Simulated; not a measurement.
# Electron–phonon scattering in LaCoSi (P4/nmm), part 3 of 4

The plan: relax LaCoSi (P4/nmm), check its phonons, and, if the lattice is stable, compute its Eliashberg function and ρ(T).

DFT PBEsol, scalar-relativistic, plane waves, PAW; PAW set soft_1.

So far, log mean phonon energy ħω_log, spin up (meV): step 5 (electron–phonon run: q 2×2×1, k 4×4×2, scattering 8×8×8) 18.0. Also resistivity at 300 K (μΩ cm): step 5 33.3. The relaxed cell has a = 3.986, c = 7.207 Å (conventional setting).

## 6. Electron–phonon run: q 2×2×1, k 6×6×3, scattering 8×8×8

The next rung changes the k mesh of the density and its response.

The input, input.yaml:

```yaml
crystal:
  lattice:
    - [3.9858771026, 0.0, 0.0]
    - [0.0, 3.9858771026, 0.0]
    - [0.0, 0.0, 7.2068415214]
  atoms:
    - { symbol: La, position: [0.0, 0.5, 0.3143551359] }
    - { symbol: La, position: [0.5, 0.0, 0.6856448641] }
    - { symbol: Co, position: [0.0, 0.0, 0.0], spin: 0.36 }
    - { symbol: Co, position: [0.5, 0.5, 0.0], spin: 0.36 }
    - { symbol: Si, position: [0.0, 0.5, 0.8397099113] }
    - { symbol: Si, position: [0.5, 0.0, 0.1602900887] }
kpoints:
  mp_grid: { grid: [6, 6, 3] }
hamiltonian:
  xc: pbesol
  pseudopotentials: { kind: paw, paw: { folder: soft_1 }, xc_functional: pbe }
scf:
  occupations: { method: gaussian, width: 0.15 }
output:
  eigenvalues: true
  populations: true
magnetization:
  spin_polarized: true
phonons:
  method: dfpt
  qmesh: [2, 2, 1]
  temperatures: { t_max: 1000, t_step: 50 }
  qpath:
    path:
      - [[0.0, 0.0, 0.0], [0.0, 0.5, 0.0], [0.5, 0.5, 0.0], [0.0, 0.0, 0.0], [0.0, 0.0, 0.5], [0.0, 0.5, 0.5], [0.5, 0.5, 0.5], [0.0, 0.0, 0.5]]
      - [[0.0, 0.5, 0.0], [0.0, 0.5, 0.5]]
      - [[0.5, 0.5, 0.0], [0.5, 0.5, 0.5]]
    npoints: 10
  electrical_resistivity:
    mesh: [8, 8, 8]
    temperatures: [20.0, 50.0, 80.0, 100.0, 150.0, 200.0, 273.0, 300.0, 400.0, 500.0, 600.0, 800.0]
```

The mesh is denser.

On the command line:

```console
$ dft run input.yaml --threads 8 --pin off --max-ram 20480MiB --backend cpu --events-out ev --progress --plain --runs-dir out
```

Numbers of over 12 decimals in the logs are rounded to 6 here.

The program printed:

```text
[...]
Crystal: 6 atoms, lattice volume = 114.497 Å³
Basis set: ecut = 420 eV, 2217 PW (Γ), exchange–correlation on 60×60×100 points (8 copies of the dense FFT grid, shifted against one another)
Bands: 39, of which v1, the nominal top of the filled ones, is band 32 counted from 1 (31 counted from 0)
Symmetry: 16 space group operations
[...]
k-points: 20 of 108
[...]
Starting moments: Σ|m| = 0.72 μB on 2 of 6 sites
[...]
SCF 1 converged in 14 iterations: F = -23756.284515 eV  dr2 = 4.51e-9
[...]
SCF iter   8: F=-23756.284515 eV  HF=-23756.284515 eV  |F-HF|=3.64e-12  |Δ(HF+E_count)|=    0.00e0  Δρ=4.65e-8 (↑4.65e-8 ↓3.06e-8)  dr2=4.50e-12  dr2_m=9.44e-14  M=0.477 μB ∫|m|=0.721 μB  ethr=1.00e-12  ⟨swp⟩=6.3  Hψ=7243  notcnv=0
SCF 2 converged in 8 iterations: F = -23756.284515 eV  dr2 = 4.50e-12
[...]
SCF iter   8: F=-23756.284515 eV  HF=-23756.284515 eV  |F-HF|=3.64e-12  |Δ(HF+E_count)|=    0.00e0  Δρ=4.56e-8 (↑4.56e-8 ↓2.99e-8)  dr2=4.22e-12  dr2_m=9.25e-14  M=0.477 μB ∫|m|=0.721 μB  ethr=1.00e-12  ⟨swp⟩=2.0  Hψ=3553  notcnv=0
SCF 3 converged in 8 iterations: F = -23756.284515 eV  dr2 = 4.22e-12
[...]
SCF converged after 8 iterations
Magnetization: 0.4772 μB (32.2386 up, 31.7614 down)
Absolute magnetization: 0.7209 μB (∫|ρ↑−ρ↓|, with the PAW one-centre terms)
[...]
Per-site moments (μB) at R_I (Å): [(-0.013261, 1.244652), (-0.013261, 1.244652), (0.295785, 0.950207), (0.295785, 0.950207), (-0.00708355, 0.950207), (-0.00708355, 0.950207)]
Free energy (F): -23756.284515 eV
[...]
Internal energy: -23756.255761 eV  (E = F + TS)
E sigma→0 (E₀):  -23756.270138 eV
Entropy (-TS):   -0.028754 eV (-4.792 meV/atom)
Fermi energy:    13.098524 eV
[...]
--- Band table (eV; the first three rows and the last of 40) ---
  k-point 0 ↑: bands = [... 28 lower, 12.1121, 12.2779, 12.4742, 12.9289, 13.0736, 13.1463, 14.4390, 14.7912, ... 3 higher]
  k-point 1 ↑: bands = [... 28 lower, 12.1884, 12.1973, 12.1973, 12.4742, 13.6584, 13.8853, 14.8729, 14.8729, ... 3 higher]
  k-point 2 ↑: bands = [... 28 lower, 11.9047, 12.2438, 12.8665, 12.9299, 12.9505, 13.3734, 14.3582, 14.4066, ... 3 higher]
  k-point 19 ↓: bands = [... 28 lower, 11.9588, 11.9588, 12.0458, 12.0458, 13.4409, 13.4409, 14.2262, 14.2262, ... 3 higher]
[...]
ASR residual: 2.893e-5 → 0.000e0 eV/Å²; symmetrization residual: 8.941e-8 eV/Å²
  ASR residual per site (eV/Å²): 2.89e-5 2.89e-5 2.85e-5 2.85e-5 1.47e-5 1.47e-5
[...]
--- Phonons (arbitrary-q DFPT): 3 irreducible q on the 2×2×1 mesh ---
[...]
q = [0.0000, -0.5000, 0.0000] (star 2, 9 solved perturbations on 32 of 108 k-point pairs; hermiticity 1.25e-8, symmetrization 3.48e-13): 92.42 92.42 109.02 109.02 113.96 113.96 161.13 161.13 165.39 165.39 205.55 205.55 322.86 322.86 359.77 359.77 360.44 360.44
[...]
interpolated dispersion: 93 rows × 18 modes
[...]
--- Electrical resistivity: potentials and phonons of a 2×2×1 supercell ---
[...]
at the Fermi level of each mesh (of a tensor a third of its trace):
[...]
8×8×8     up              1.9922              2.1286    0.3815    0.4153          18.869
          8×8×8   down              4.2801              1.6220    0.0466    0.2388          16.631
          4×4×4     up              1.6263              1.8420    0.2639    0.2753          19.018
          4×4×4   down             15.6587              1.6383    0.0593    0.6892          15.796
  resistivity on the deck's mesh, µΩ·cm:
[...]
20.00     5.9756e-2              no     5.2989e-2     5.2989e-2     7.3290e-2       1.3733e-1         8.1979e-2
     50.00      1.6820e0              no      1.5731e0      1.5731e0      1.8999e0        2.4751e0          1.6900e0
     80.00      5.1253e0              no      4.9549e0      4.9549e0      5.4660e0        6.5062e0          4.9611e0
    100.00      7.8516e0              no      7.6604e0      7.6604e0      8.2340e0        9.5316e0          7.5511e0
    150.00      1.5001e1              no      1.4650e1      1.4650e1      1.5705e1        1.7417e1          1.4439e1
    200.00      2.1986e1              no      2.1319e1      2.1319e1      2.3321e1        2.5302e1          2.1242e1
    273.00      3.1745e1              no      3.0463e1      3.0463e1      3.4310e1        3.6623e1          3.0772e1
    300.00      3.5239e1              no      3.3702e1      3.3702e1      3.8312e1        4.0765e1          3.4186e1
    400.00      4.7955e1              no      4.5402e1      4.5402e1      5.3061e1        5.6002e1          4.6606e1
    500.00      6.0534e1              no      5.6893e1      5.6893e1      6.7814e1        7.1287e1          5.8884e1
    600.00      7.3196e1              no      6.8441e1      6.8441e1      8.2707e1        8.6885e1          7.1239e1
    800.00      9.9108e1              no      9.2137e1      9.2137e1      1.1305e2        1.1982e2          9.6527e1
[...]
vibrations of 4 cells: unjudged by the run; compare a larger repeat
[...]
--- Löwdin populations: 6 sites ---
  site symbol       q [e]    m [muB]
     0     La     11.0839    -0.0331
     1     La     11.0839    -0.0331
     2     Co     16.4340     0.2964
     3     Co     16.4340     0.2964
     4     Si      4.2477    -0.0141
     5     Si      4.2477    -0.0141
  spilling = 0.007323 (of n_electrons = 64.000000)
```

Elapsed: 2.2 min, on 8 threads of INTEL XEON PLATINUM 8581C at 2.30GHz (Emerald Rapids), shared host; peak memory 2.1 GiB.

Numbers from this step:

| Quantity | Value |
| --- | --- |
| magnetization | 0.4772 μB |
| absolute magnetization | 0.7209 μB |
| site moments | -0.01326, -0.01326, 0.2958, 0.2958, -0.007084, -0.007084 μB |
| zero point energy | 0.2332 eV/cell |
| highest frequency, solved or plainly interpolated | 364.1 cm⁻¹ |
| Debye temperature (second moment) | 435 K |
| resistivity at 300 K | 35.24 μΩ cm, mean of the axes |
| resistivity times mean free path | 23.04, 23.04, 39.03 × 10⁻¹⁶ Ω m² (xx, yy, zz) |
| coupling constant λ, spin up | 0.3815 |
| coupling constant λ, spin down | 0.04665 |
| log mean phonon energy ħω_log, spin up | 18.87 meV |
| log mean phonon energy ħω_log, spin down | 16.63 meV |
| density of states at the Fermi level, spin up | 1.992 states/eV a spin and cell |
| density of states at the Fermi level, spin down | 4.28 states/eV a spin and cell |
| transport coupling constant λ_tr, spin up | 0.4665, 0.4665, 0.3131 (xx, yy, zz) |
| transport coupling constant λ_tr, spin down | 0.2338, 0.2338, 0.2489 (xx, yy, zz) |

Resistivity, by row:

```tsv
T (K)	ρ_xx (μΩ cm)	ρ_yy	ρ_zz	ρ by Ziman's lowest order, mean	ρ by relaxation times, mean	within 2 % of the coarser mesh
20	0.05299	0.05299	0.07329	0.1373	0.08198	no
50	1.573	1.573	1.9	2.475	1.69	no
80	4.955	4.955	5.466	6.506	4.961	no
100	7.66	7.66	8.234	9.532	7.551	no
150	14.65	14.65	15.7	17.42	14.44	no
200	21.32	21.32	23.32	25.3	21.24	no
273	30.46	30.46	34.31	36.62	30.77	no
300	33.7	33.7	38.31	40.76	34.19	no
400	45.4	45.4	53.06	56	46.61	no
500	56.89	56.89	67.81	71.29	58.88	no
600	68.44	68.44	82.71	86.88	71.24	no
800	92.14	92.14	113	119.8	96.53	no
```

By its own test the run is not converged in the mesh. λ = 0.153 and 35.2 μΩ cm at 300 K, against 0.351 and 33.3 in the run with q 2×2×1, k 4×4×2, scattering 8×8×8 (-56.4 % and +5.8 %). The run's own test puts 40 % between its two finest meshes on the component of the resistivity at 300 K that moves most, more than that change; on the next coarser mesh the mean ρ changes by -3.9 % between the two runs, against +5.8 % on the finest. By the run's own test λ of one spin channel moves by 31 % between its two finest scattering meshes.

[end of part 3 of 4]

[Logs are printed without paths, hosts, clocks, repeated set-up lines and the standing remarks that a program may print on its own settings, such as how far it seeks lower states.]

[Hosts, paths, dates, database ids (printed as entryN), source tags and the programs' standing remarks are cut or masked in the printed files.]
